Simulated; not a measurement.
# Sr chain started as a dimerised line: one chain at several levels of theory, part 3 of 3

How many channels does the Sr chain started as a dimerised line carry, and how sure is the answer?

DFT PBE, plane waves, PAW; relaxation of a chain's period (the session's first sound run).

So far, conductance of the lead as this run defines it (G₀): step 3 (the wire at its relaxed period, level PBE, k-mesh 1×1×9) 0.00239; step 5 (PBEsol, another cell) 0.00271.

In doubt: too few empty bands were carried (steps 2, 4, 6, 9, 10), so the values of those runs are not to be relied on.

## 6. Relaxation of atoms and period

This step: DFT LDA, plane waves, PAW; relaxation of a chain's period.

The relaxation is repeated under another functional. LDA has no gradient terms and tends to overbind, so it marks the short end of the likely bond lengths.

Contents of input.yaml:

```yaml
crystal:
  lattice:
    - [12.0, 0.0, 0.0]
    - [0.0, 12.0, 0.0]
    - [0.0, 0.0, 7.41]
  atoms:
    - { symbol: Sr, position: [0.5, 0.5, 0.0], spin: 0.5 }
    - { symbol: Sr, position: [0.5, 0.5, 0.45], spin: 0.5 }
magnetization:
  spin_polarized: true
kpoints:
  mp_grid: { grid: [1, 1, 11] }
scf:
  occupations: { method: fermi_dirac, width: 0.05 }
hamiltonian:
  xc: lda
relax:
  cell: { fix: [a, b, alpha, beta, gamma] }
  max_steps: 60
```

Command:

```
$ dft run input.yaml --threads 8 --pin off --max-ram 16384MiB --backend cpu --events-out ev --progress --plain --runs-dir out
```

Numbers of over 12 decimals in the logs are rounded to 6 here.

What it wrote:

```text
[...]
Crystal: 2 atoms, lattice volume = 1067.040 Å³
Basis set: ecut = 420 eV, 20841 PW (Γ)
Bands: 15, of which v1, the nominal top of the filled ones, is band 10 counted from 1 (9 counted from 0)
Symmetry: 16 space group operations
[...]
k-points: 6 of 11
[...]
Starting moments: Σ|m| = 1 μB on 2 of 2 sites
[...]
k-point 5 ↓: bands = [... 6 lower, -21.7243, -21.7143, -3.1822, -2.9556, -1.0929, -1.0929, -1.0763, -1.0763, ... 1 higher]
--- Relaxed structure (7 steps of the walk, 7 accepted, 1 SCFs on fresh bases) ---
[...]
cell:  # Å, volume = 1266.1922 Å³
    - [12.0, 0.0, 0.0]
    - [0.0, 12.0, 0.0]
    - [0.0, 0.0, 8.793002]
  atoms:
    - { symbol: Sr, position: [0.5, 0.5, -0.024974] }
    - { symbol: Sr, position: [0.5, 0.5, 0.474974] }
[key lines of the parts left out:]
SCF converged after 5 iterations
Magnetization: 0.0000 μB (10.0000 up, 10.0000 down)
Free energy (F): -6885.454273 eV
Fermi energy:    -1.523794 eV
P = ⅓ Tr σ = -0.0022 GPa (-0.022 kbar)
```

Elapsed: 18 s, on 8 threads of Arm Neoverse V2, shared host; peak memory 1.3 GiB.

Relaxation path:

```csv
step,energy less that of the first step (eV),largest force component (eV/Å),pressure (GPa),volume (Å³)
1,0.0000,0.8902,0.17,1067.04
2,-0.1122,0.5752,0.15,1078.48
3,-0.3082,0.0369,0.11,1130.76
4,-0.4042,0.0303,0.07,1184.11
5,-0.4542,0.0017,0.02,1237.46
6,-0.4603,0.0004,0.00,1258.45
7,-0.4608,0.0005,0.00,1266.19
8*,-0.4617,0.0005,0.00,1266.19
```

Relaxation steps marked * repeat the geometry before them on a plane-wave basis chosen anew for their cell, so energy and pressure can jump there.

The run keeps the 16 symmetry operations that it works with, so distortions that break them were not tested.

```csv
cell as run,before,after,change
c (Å),7.410,8.793,+18.7 %
```

The atoms that moved most (Å, along periodic axes as changes of fractional coordinates times the final cell, across vacuum about the mean position):

```csv
atom,dx,dy,dz,length
Sr1,0.000,0.000,-0.220,0.220
Sr2,0.000,0.000,0.220,0.220
```

The relaxed structure:

```xyz
2
Lattice="12.0000 0.0000 0.0000 0.0000 12.0000 0.0000 0.0000 0.0000 8.7930" Properties=species:S:1:pos:R:3
Sr    6.0000    6.0000   -0.2196
Sr    6.0000    6.0000    4.1764
```

The cell's length comes to 8.793 Å, -2.3 % against the first run, with no moment. The two atoms stand evenly on a line, so the true period is half of it. That is +19 % against the start, more than a small adjustment.

The cell grew by 18.7 % in its periodic edges. First to last step the energy falls by 0.462 eV, across changes of basis; the largest move, 0.22 Å, is that of Sr1 and 1 other atom alike.

## 7. The perfect wire, level LDA, k-mesh 1×1×10

This step: DFT LDA, plane waves, PAW; channels and complex bands of a perfect chain.

The channels are counted again under LDA, at the period that it gave.

Contents of input.yaml:

```yaml
crystal:
  lattice:
    - [12.0, 0.0, 0.0]
    - [0.0, 12.0, 0.0]
    - [0.0, 0.0, 8.7930015562]
  atoms:
    - { symbol: Sr, position: [0.5, 0.5, 0.975025854] }
    - { symbol: Sr, position: [0.5, 0.5, 0.474974146] }
kpoints:
  mp_grid: { grid: [1, 1, 10] }
  band_path: { path: ["Γ", Z], npoints: 60 }
scf:
  occupations: { method: fermi_dirac, width: 0.05 }
hamiltonian:
  xc: lda
output:
  transmission:
    e_range: [-2, 2]
    de: 0.035
    kmesh: [1, 1]
    reduced_basis: true
    leads: [[0, 0]]
  dos: { projected: true, e_range: [-6, 4] }
```

What it wrote:

```text
[...]
Crystal: 2 atoms, lattice volume = 1266.192 Å³
Basis set: ecut = 420 eV, 24717 PW (Γ)
Bands: 14, of which v1, the nominal top of the filled ones, is band 10 counted from 1 (9 counted from 0)
Symmetry: 16 space group operations
[...]
k-points: 6 of 10
[...]
k-point 5: bands = [... 6 lower, -21.7191, -21.7191, -3.0732, -3.0726, -1.0837, -1.0837, -1.0832, -1.0832]
--- Transmission ---
  basis      : 1265 plane waves across, 11 finite elements along
  points     : 1, standing for a mesh of 1 x 1
[...]
crystal 0  : Sr2, at the sites [0, 0], period 8.7930 Å: whole cells are its period
[...]
filled         : 0.1 meV over the level at which it is neutral
    channels       : 0.000000e0 a spin
[...]
slowest decay  : 0.0484 /Å at (0.0000, 0.0000)
[key lines of the parts left out:]
SCF converged after 7 iterations
Free energy (F): -6885.454169 eV
Fermi energy:    -1.521997 eV
```

Wall time 2.5 min (8 threads); peak memory 1.6 GiB; 15 min of CPU time.

Open channels of the lead, one spin against energy, zero at the Fermi level:

```csv
energy (eV),"open channels of the lead, one spin"
-2.000,1
-1.895,1
-1.790,1
-1.685,1
-1.615,1
-1.510,1
-1.405,1
-1.300,1
-1.195,1
-1.090,1
-0.985,1
-0.915,1
-0.810,1
-0.705,1
-0.600,1
-0.495,1
-0.390,1
-0.285,1
-0.215,1
-0.110,0
-0.005,0
0.100,0
0.205,0
0.310,3
0.415,2
0.485,2
0.590,2
0.695,2
0.800,2
0.905,2
1.010,2
1.115,2
1.185,2
1.290,0
```

At the computed energy nearest the Fermi level there are 0 channels a spin, and the thermal average gives 4.4e-4 G₀; the gap is 0.44 eV.

## 8. Comparing the runs

Times are for 8 threads of Arm Neoverse V2, shared host. The runs compared:

```csv
no.,level,conductance of the lead as this run defines it (G₀),time,memory (GiB)
1,PBE,0.002394,3.1 min,1.9
2,PBEsol,0.002709,3.1 min,1.8
3,LDA,4.40e-4,2.5 min,1.6
```

The runs together. Table of open channels of the lead by energy, zero at the Fermi level:

```csv
energy (eV),PBE,PBEsol,LDA
-2.000,1,1,1
-1.895,1,1,1
-1.790,1,1,1
-1.685,1,1,1
-1.615,1,1,1
-1.510,1,1,1
-1.405,1,1,1
-1.300,1,1,1
-1.195,1,1,1
-1.090,1,1,1
-0.985,1,1,1
-0.915,1,1,1
-0.810,1,1,1
-0.705,1,1,1
-0.600,1,1,1
-0.495,1,1,1
-0.390,1,1,1
-0.285,1,1,1
-0.215,1,1,1
-0.110,0,0,0
-0.005,0,0,0
0.100,0,0,0
0.205,1,1,0
0.310,1,1,3
0.415,3,3,2
0.485,1,2,2
0.590,2,2,2
0.695,2,2,2
0.800,0,0,2
0.905,2,2,2
1.010,2,2,2
1.115,2,2,2
1.185,2,2,2
1.290,2,2,0
1.395,0,0,0
1.500,0,0,0
1.605,0,0,0
1.710,0,0,0
1.815,0,0,0
1.885,1,0,0
```

## 9. The relaxed wire, cutoff 690 eV

This step: DFT PBE, plane waves, PAW (JTH); relaxation of a chain's period.

The same functional on other atomic datasets tests how far the result hangs on the treatment of the cores. Against the first PBE run of this kind, the cutoff is 690 eV against 420.

Contents of input.yaml:

```yaml
crystal:
  lattice:
    - [12.0, 0.0, 0.0]
    - [0.0, 12.0, 0.0]
    - [0.0, 0.0, 7.41]
  atoms:
    - { symbol: Sr, position: [0.5, 0.5, 0.0], spin: 0.5 }
    - { symbol: Sr, position: [0.5, 0.5, 0.45], spin: 0.5 }
magnetization:
  spin_polarized: true
kpoints:
  mp_grid: { grid: [1, 1, 11] }
scf:
  occupations: { method: fermi_dirac, width: 0.05 }
hamiltonian:
  xc: pbe
  pseudopotentials: { kind: paw, source: jth }
relax:
  cell: { fix: [a, b, alpha, beta, gamma] }
  max_steps: 60
```

What it wrote:

```text
[...]
k-point 5 ↓: bands = [... 6 lower, -21.7003, -21.6927, -3.0403, -2.8273, -0.9650, -0.9650, -0.9606, -0.9606, ... 1 higher]
--- Relaxed structure (6 steps of the walk, 6 accepted, 1 SCFs on fresh bases) ---
[...]
cell:  # Å, volume = 1295.7407 Å³
    - [12.0, 0.0, 0.0]
    - [0.0, 12.0, 0.0]
    - [0.0, 0.0, 8.998199]
  atoms:
    - { symbol: Sr, position: [0.5, 0.5, -0.025034] }
    - { symbol: Sr, position: [0.5, 0.5, 0.475034] }
[key lines of the parts left out:]
SCF converged after 7 iterations
Magnetization: -0.0000 μB (10.0000 up, 10.0000 down)
Free energy (F): -7078.957499 eV
Fermi energy:    -1.441388 eV
P = ⅓ Tr σ = -0.0030 GPa (-0.030 kbar)
```

The job ended after 45 s (8 threads; peak memory 3 GiB).

Relaxation path:

```csv
step,energy less that of the first step (eV),largest force component (eV/Å),pressure (GPa),volume (Å³)
1,0.0000,0.9009,0.21,1067.04
2,-0.1355,0.5667,0.18,1083.55
3,-0.3465,0.1062,0.13,1136.22
4,-0.4698,0.0327,0.09,1189.04
5,-0.5405,0.0008,0.04,1242.39
6,-0.5620,0.0006,0.00,1295.74
7*,-0.5647,0.0006,0.00,1295.74
```

Relaxation steps marked * repeat the geometry before them on a plane-wave basis chosen anew for their cell, so energy and pressure can jump there.

The run keeps the 16 symmetry operations that it works with, so distortions that break them were not tested.

```csv
cell as run,before,after,change
c (Å),7.410,8.998,+21.4 %
```

The atoms that moved most (Å, along periodic axes as changes of fractional coordinates times the final cell, across vacuum about the mean position):

```csv
atom,dx,dy,dz,length
Sr1,0.000,0.000,-0.225,0.225
Sr2,0.000,0.000,0.225,0.225
```

The relaxed structure:

```xyz
2
Lattice="12.0000 0.0000 0.0000 0.0000 12.0000 0.0000 0.0000 0.0000 8.9982" Properties=species:S:1:pos:R:3
Sr    6.0000    6.0000   -0.2253
Sr    6.0000    6.0000    4.2745
```

The cell's length comes to 8.998 Å, +0.0 % against the first run, with no moment. The two atoms stand evenly on a line, so the true period is half of it. That is +21 % against the start, more than a small adjustment.

The cell grew by 21.4 % in its periodic edges. First to last step the energy falls by 0.565 eV, across changes of basis; the largest move, 0.23 Å, is that of Sr1 and 1 other atom alike.

## 10. Relaxation of atoms and period

This step: DFT PBE, plane waves, PAW; relaxation of a chain's period.

No moment formed, so a run without spin should agree; this checks it and saves time.

input.yaml, the sections that differ from step 9:

```yaml
crystal:
  lattice:
    - [12.0, 0.0, 0.0]
    - [0.0, 12.0, 0.0]
    - [0.0, 0.0, 7.41]
  atoms:
    - { symbol: Sr, position: [0.5, 0.5, 0.0] }
    - { symbol: Sr, position: [0.5, 0.5, 0.45] }
hamiltonian:
  xc: pbe
# kpoints, scf, relax: as in step 9
# magnetization: removed
```

What it wrote:

```text
[...]
Crystal: 2 atoms, lattice volume = 1067.040 Å³
Basis set: ecut = 420 eV, 20841 PW (Γ), exchange–correlation on 162×162×100 points (8 copies of the dense FFT grid, shifted against one another)
Bands: 14, of which v1, the nominal top of the filled ones, is band 10 counted from 1 (9 counted from 0)
Symmetry: 16 space group operations
[...]
k-points: 6 of 11
[...]
k-point 5: bands = [... 6 lower, -21.6952, -21.6876, -3.0395, -2.8260, -0.9659, -0.9659, -0.9597, -0.9597]
--- Relaxed structure (6 steps of the walk, 6 accepted, 1 SCFs on fresh bases) ---
[...]
cell:  # Å, volume = 1295.2117 Å³
    - [12.0, 0.0, 0.0]
    - [0.0, 12.0, 0.0]
    - [0.0, 0.0, 8.994526]
  atoms:
    - { symbol: Sr, position: [0.5, 0.5, -0.025245] }
    - { symbol: Sr, position: [0.5, 0.5, 0.475245] }
[key lines of the parts left out:]
SCF converged after 6 iterations
Free energy (F): -7085.711247 eV
Fermi energy:    -1.438719 eV
P = ⅓ Tr σ = -0.0024 GPa (-0.024 kbar)
```

Wall time 7.9 s (8 threads); peak memory 1.2 GiB.

The cell's length comes to 8.995 Å, -0.0 % against the first run, with spin left out. The two atoms stand evenly on a line, so the true period is half of it. That is +21 % against the start, more than a small adjustment.

## 11. Comparing the runs

Times are for 8 threads of Arm Neoverse V2, shared host. The runs compared:

```csv
no.,level,cell length along the wire (Å),time,memory (GiB)
1,PBE,8.998,21 s,1.5
2,PBEsol,8.907,21 s,1.5
3,LDA,8.793,18 s,1.3
4,"PBE, JTH files",8.998,45 s,3.0
5,"PBE, no spin",8.995,7.9 s,1.2
```

## 12. A varied input: output.transmission.temperature = 77.0

This step: DFT PBE, plane waves, PAW; channels and complex bands of a perfect chain; changed: output.transmission.temperature = 77.0.

The atoms of the run on the perfect lead (PBE) are kept and the input is varied, to see whether the result depends on it. The ELF is not written this time.

Contents of input.yaml:

```yaml
crystal:
  lattice:
    - [12.0, 0.0, 0.0]
    - [0.0, 12.0, 0.0]
    - [0.0, 0.0, 8.997874001]
  atoms:
    - { symbol: Sr, position: [0.5, 0.5, 0.974978257] }
    - { symbol: Sr, position: [0.5, 0.5, 0.475021743] }
kpoints:
  mp_grid: { grid: [1, 1, 9] }
  band_path: { path: ["Γ", Z], npoints: 60 }
scf:
  occupations: { method: fermi_dirac, width: 0.05 }
hamiltonian:
  xc: pbe
output:
  transmission:
    e_range: [-2, 2]
    de: 0.035
    kmesh: [1, 1]
    reduced_basis: true
    leads: [[0, 0]]
    temperature: 77.0
  dos: { projected: true, e_range: [-6, 4] }
  write_potential: true
  write_density: true
  volumetric_format: npy
```

What it wrote:

```text
[...]
Crystal: 2 atoms, lattice volume = 1295.694 Å³
Basis set: ecut = 420 eV, 25287 PW (Γ)
Bands: 14, of which v1, the nominal top of the filled ones, is band 10 counted from 1 (9 counted from 0)
Symmetry: 16 space group operations
[...]
k-points: 5 of 9
[...]
SCF iter   1: F=—  HF=-7085.707424 eV  |F-HF|=—  |Δ(HF+E_count)|=         —  Δρ=3.51e-4  dr2=1.53e-3  ethr=1.77e-3  ⟨swp⟩=10.2  Hψ=605  notcnv=0
[...]
SCF iter   6: F=-7085.710905 eV  HF=-7085.710905 eV  |F-HF|=1.38e-8  |Δ(HF+E_count)|=   2.67e-7  Δρ=5.70e-7  dr2=1.46e-8  ethr=5.00e-10  ⟨swp⟩=4.8  Hψ=287  notcnv=0
SCF 1 converged in 6 iterations: F = -7085.710905 eV  dr2 = 1.46e-8
[...]
transmission: 12 of 72 steps passed
transmission: 24 of 72 steps passed
[...]
transmission: 72 of 72 steps passed
[...]
SCF converged after 6 iterations
Free energy (F): -7085.710905 eV
[...]
Internal energy: -7085.707278 eV  (E = F + TS)
E sigma→0 (E₀):  -7085.709091 eV
Entropy (-TS):   -0.003627 eV (-1.814 meV/atom)
Fermi energy:    -1.439186 eV
[...]
--- Band table (eV; the first three rows and the last of 5) ---
  k-point 0: bands = [... 6 lower, -21.7186, -21.6653, -3.5552, -1.6092, -1.2615, -1.0246, -1.0246, -0.9913]
  k-point 1: bands = [... 6 lower, -21.7170, -21.6669, -3.5232, -1.8332, -1.0645, -1.0186, -1.0186, -0.9872]
  k-point 2: bands = [... 6 lower, -21.7124, -21.6716, -3.4281, -2.1699, -1.0025, -1.0025, -0.9768, -0.9768]
  k-point 4: bands = [... 6 lower, -21.6967, -21.6874, -3.0616, -2.8011, -0.9662, -0.9662, -0.9603, -0.9603]
--- Transmission ---
  basis      : 1265 plane waves across, 12 finite elements along
  points     : 1, standing for a mesh of 1 x 1
[...]
crystal 0  : Sr2, at the sites [0, 0], period 8.9979 Å: whole cells are its period
[...]
channels       : 0.000000e0 a spin
    conductance    : none, the energies end too early or step too widely for 77 K: set another output.transmission.e_range or a lower de, or, where they end at an eighth of basis.ecutwfc, a higher one
    slowest decay  : 0.0385 /Å at (0.0000, 0.0000)
```

The job ended after 73 s (8 threads; peak memory 1.9 GiB; 7.8 min of CPU time).

Numbers from this step:

```yaml
energy_at_zero_smearing: -7085.7091 eV
slowest_decay_in_the_lead_at_the_energy_nearest_the_fermi_level: 0.0385 Å⁻¹
band_gap: 0.3477 eV
```

Table of open channels of the lead, one spin by energy, zero at the Fermi level:

```csv
energy (eV),"open channels of the lead, one spin"
-2.00,1
-1.90,1
-1.79,1
-1.69,1
-1.58,1
-1.48,1
-1.37,1
-1.23,1
-1.12,1
-1.02,1
-0.92,1
-0.81,1
-0.70,1
-0.60,1
-0.49,1
-0.39,1
-0.28,1
-0.18,1
-0.07,0
-0.01,0
0.07,0
0.17,0
0.28,1
0.38,1
0.48,1
0.59,2
0.69,2
0.80,0
0.91,2
1.01,2
1.11,2
1.22,2
1.36,0
1.47,0
1.57,0
1.68,0
1.78,0
1.89,1
1.99,5
```

It took 73 s against 3.1 min for the run it varies; the program gives no conductance for this window, step and temperature, so that result is lost.

The slowest decay in the lead at the energy nearest the Fermi level and band gap stay within 0.2 % plus 0.001 of the run it varies.

## 13. The same system on other settings

This step: DFT PBE, plane waves, PAW; channels and complex bands of a perfect chain; changed: output.transmission.reduced_basis = false.

The atoms of the run on the perfect lead (PBE) are kept and the input is varied, to see whether the result depends on it. The ELF is not written this time.

input.yaml: that of step 12 with these lines changed.

```diff
@@ -20,5 +20,4 @@
     kmesh: [1, 1]
-    reduced_basis: true
+    reduced_basis: false
     leads: [[0, 0]]
-    temperature: 77.0
   dos: { projected: true, e_range: [-6, 4] }
```

What it wrote:

```text
Engine: dft, aarch64-unknown-linux-gnu
Pseudopotentials: kind: paw
Pseudopotential: Sr, paw, valence charge 10, recommended cutoff 420 eV (normal), Sr.paw
Functional definition: PBE
  parameter kappa = 0.804
  parameter beta = 0.066725
  exchange = pbe_x(kappa = kappa, mu = beta*pi^2/3)
  correlation = pbe_c(beta = beta)
Crystal: 2 atoms, lattice volume = 1295.694 Å³
Basis set: ecut = 420 eV, 25287 PW (Γ)
Bands: 14, of which v1, the nominal top of the filled ones, is band 10 counted from 1 (9 counted from 0)
Symmetry: 16 space group operations
Space group: P4/mmm (ITA 123), of the structure as read, at distance tolerance 1.1e-4 Å
k-points: 5 of 9
Non-local potential: Sr, projectors of the file, l = 0: 3, l = 1: 2, l = 2: 2
PAW form: soft (Blöchl's): semilocal exchange-correlation on the pseudo side does not see the compensation charge
PAW one-centre angular grid: Sr, 110 points (default); XC on 64 Gauss nodes
Initial density: superposition of atomic densities (neutral atoms: chi_scale 0, normalization atom), corrected by the library's trained network
Initial wavefunctions: pseudopotential atomic-orbital guess
Functional: x = pbe(κ = 0.804, μ = 0.219515), c = pbe(β = 0.066725)
SCF iter   1: F=—  HF=-7085.707424 eV  |F-HF|=—  |Δ(HF+E_count)|=         —  Δρ=3.51e-4  dr2=1.53e-3  ethr=1.77e-3  ⟨swp⟩=10.2  Hψ=605  notcnv=0
preconditioner: auto → Resta (q_TF=auto, 1.361 Å⁻¹)  ε∞=2.3  [insulator: Δε(μ)=0.343 eV  Ē_g=1.800 eV  σ=0.050 eV  W_gap=0.94  n_scr=46 (ndim 8)  ℏωp=2.1 eV  f_vac=0.699  D(μ)=0.30/eV (n_scr^D=0)  ε∞_Penn≈2.3  vacuum switching on, ρ_ref=2.3e-4 e/Å³]
SCF iter   2: F=—  HF=-7085.709875 eV  |F-HF|=—  |Δ(HF+E_count)|=   2.45e-3  Δρ=1.91e-4  dr2=2.86e-4  ethr=7.66e-6  ⟨swp⟩=3.0  Hψ=202  notcnv=0
SCF iter   3: F=—  HF=-7085.710628 eV  |F-HF|=—  |Δ(HF+E_count)|=   7.53e-4  Δρ=5.49e-5  dr2=3.70e-5  ethr=1.43e-6  ⟨swp⟩=2.0  Hψ=96  notcnv=0
SCF iter   4: F=—  HF=-7085.710904 eV  |F-HF|=—  |Δ(HF+E_count)|=   2.76e-4  Δρ=8.94e-6  dr2=1.80e-6  ethr=1.85e-7  ⟨swp⟩=3.4  Hψ=154  notcnv=0
SCF iter   5: F=—  HF=-7085.710905 eV  |F-HF|=—  |Δ(HF+E_count)|=   6.66e-7  Δρ=4.13e-6  dr2=3.13e-7  ethr=9.00e-9  ⟨swp⟩=3.8  Hψ=156  notcnv=0
SCF iter   6: F=-7085.710905 eV  HF=-7085.710905 eV  |F-HF|=1.38e-8  |Δ(HF+E_count)|=   2.67e-7  Δρ=5.70e-7  dr2=1.46e-8  ethr=5.00e-10  ⟨swp⟩=4.8  Hψ=287  notcnv=0
SCF 1 converged in 6 iterations: F = -7085.710905 eV  dr2 = 1.46e-8
[...]
NSCF: frozen V_eff on 61 k-points
transmission: 16 of 16 steps passed
```

Elapsed: 77 min, on 8 threads; peak memory 14 GiB.

The run was cut off at the time limit after its SCF cycle had converged; no result of it is taken.

## 14. What came out

```yaml
cell_length_pbe: 8.998 Å
cell_length_pbesol: 8.907 Å
cell_length_lda: 8.793 Å
cell_length_pbe_jth_files: 8.998 Å
cell_length_pbe_no_spin: 8.995 Å
conductance_pbe: 0.00239 G₀
gap_pbe: 0.348 eV
conductance_pbesol: 0.00271 G₀
gap_pbesol: 0.341 eV
conductance_lda: 4.4e-4 G₀
gap_lda: 0.438 eV
```

In words: Under PBE the cell's length is 9.00 Å, no moment survives, and a gap of 0.35 eV makes it a semiconductor. The cell's length spans 2.3 % over the functionals, shortest under LDA and longest under PBE. At the relaxed period the wire is gapped under every functional, from 0.34 eV (PBEsol) to 0.44 eV (LDA). Weak screening in one dimension makes quasiparticle gaps larger than the semilocal gaps, as a rule. At the relaxed period it is a straight line with bonds of 4.50 Å, as the straight start enforces by symmetry. Transport is coherent and elastic here: the atoms are frozen, so scattering by vibrations plays no part.

[Logs are printed without paths, hosts, clocks, repeated set-up lines and the standing remarks that a program may print on its own settings, such as how far it seeks lower states.]

[Hosts, paths, dates, database ids (printed as entryN), source tags and the programs' standing remarks are cut or masked in the printed files.]
